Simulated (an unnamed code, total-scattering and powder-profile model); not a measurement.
## The PDF of ScMo

Space group P-6m2 (no. 187), a = 2.9205 Å, c = 4.8367 Å.

```
site  atom    x    y    z
  1f    Mo  2/3  1/3  1/2
  1a    Sc    0    0    0
```

The structure is made up (other elements in a known structure type) and was relaxed with DFT (PBEsol) in that symmetry; it need not be stable.

Simulated PDF in the usual small-box form: Gaussian pair peaks weighted by bi bj/⟨b⟩² (atomic numbers for X-rays), the baseline −4πρ₀r, resolution damping and a Fourier cut at Qmax. Settings: X-ray weights (bi = Z), Uiso Mo 0.0086, Sc 0.0112 Å², Qmax 18 Å⁻¹, Qdamp 0.045 Å⁻¹, Qbroad 0 Å⁻¹, δ₂ 0 Å², r up to 12.0 Å.

Predict G(r) up to 12 Å.

| maximum (Å) | G (Å⁻²) | heaviest pairs near it |
| --- | --- | --- |
| 2.93 | 9.5 | Mo–Mo 2.921 Å, 6 per Mo on average; Mo–Sc 2.948 Å, 6 per Mo on average; Sc–Sc 2.921 Å, 6 per Sc on average |
| 4.14 | 0.7 | Mo–Sc 4.150 Å, 6 per Mo on average |

Weights bi bj/⟨b⟩² an atom pair: Mo–Mo 1.78, Mo–Sc 0.89, Sc–Sc 0.44.

Maxima of clear prominence from the shortest distance on, r in Å (G in Å⁻²): 2.93 (9.5), 4.14 (0.7), 5.06 (6.3), 5.69 (4.2), 6.54 (0.1), 7.02 (1.8), 7.67 (7.3), 8.66 (-0.8), 9.15 (4.4), 10.07 (3.1), 10.48 (0.5), 11.53 (3.1).

```text
 0.90  -0.65   1.00  -0.71   1.10  -0.75   1.20  -0.85
 1.30  -0.93   1.40  -0.96   1.50  -1.04   1.60  -1.16
 1.70  -1.19   1.80  -1.22   1.90  -1.36   2.00  -1.43
 2.10  -1.41   2.20  -1.53   2.30  -1.69   2.40  -1.62
 2.50  -1.59   2.60  -1.29   2.70   0.95   2.80   5.58
 2.90   9.27   3.00   8.28   3.10   3.56   3.20  -0.53
 3.30  -1.99   3.40  -2.21   3.50  -2.46   3.60  -2.56
 3.70  -2.48   3.80  -2.46   3.90  -2.02   4.00  -0.70
 4.10   0.54   4.20   0.43   4.30  -0.93   4.40  -2.30
 4.50  -2.88   4.60  -2.79   4.70  -2.20   4.80  -0.57
 4.90   2.53   5.00   5.65   5.10   5.98   5.20   2.74
 5.30  -1.09   5.40  -2.01   5.50   0.26   5.60   3.13
 5.70   4.22   5.80   2.90   5.90   0.18   6.00  -2.29
 6.10  -3.54   6.20  -3.81   6.30  -3.27   6.40  -1.71
 6.50  -0.11   6.60  -0.26   6.70  -1.73   6.80  -1.87
 6.90   0.07   7.00   1.70   7.10   1.15   7.20  -0.57
 7.30  -1.42   7.40  -0.21   7.50   3.03   7.60   6.41
 7.70   7.08   7.80   4.34   7.90   0.53   8.00  -2.18
 8.10  -3.72   8.20  -4.46   8.30  -4.17   8.40  -3.04
 8.50  -1.81   8.60  -0.96   8.70  -0.85   8.80  -1.34
 8.90  -1.01   9.00   1.32   9.10   3.95   9.20   4.01
 9.30   1.56   9.40  -0.66   9.50  -1.19   9.60  -1.08
 9.70  -1.28   9.80  -1.07   9.90   0.50  10.00   2.58
10.10   3.01  10.20   1.27  10.30  -0.29  10.40   0.03
10.50   0.52  10.60  -0.85  10.70  -2.87  10.80  -3.46
10.90  -2.89  11.00  -2.04  11.10  -0.41  11.20   1.79
11.30   2.96  11.40   2.97  11.50   3.06  11.60   2.75
11.70   0.80  11.80  -1.57
```
(pairs of r in Å and G in Å⁻²)

Run time: 4.5 s on 4 threads of Arm Neoverse V2, shared host (unnamed code, cell relaxation, PBEsol, ScMo, 2 atoms, k-mesh 10×10×6, cutoff 420 eV).

[Logs are printed without paths, hosts, clocks, repeated set-up lines and the standing remarks that a program may print on its own settings, such as how far it seeks lower states.]

[A formula made up here can match a known compound.]
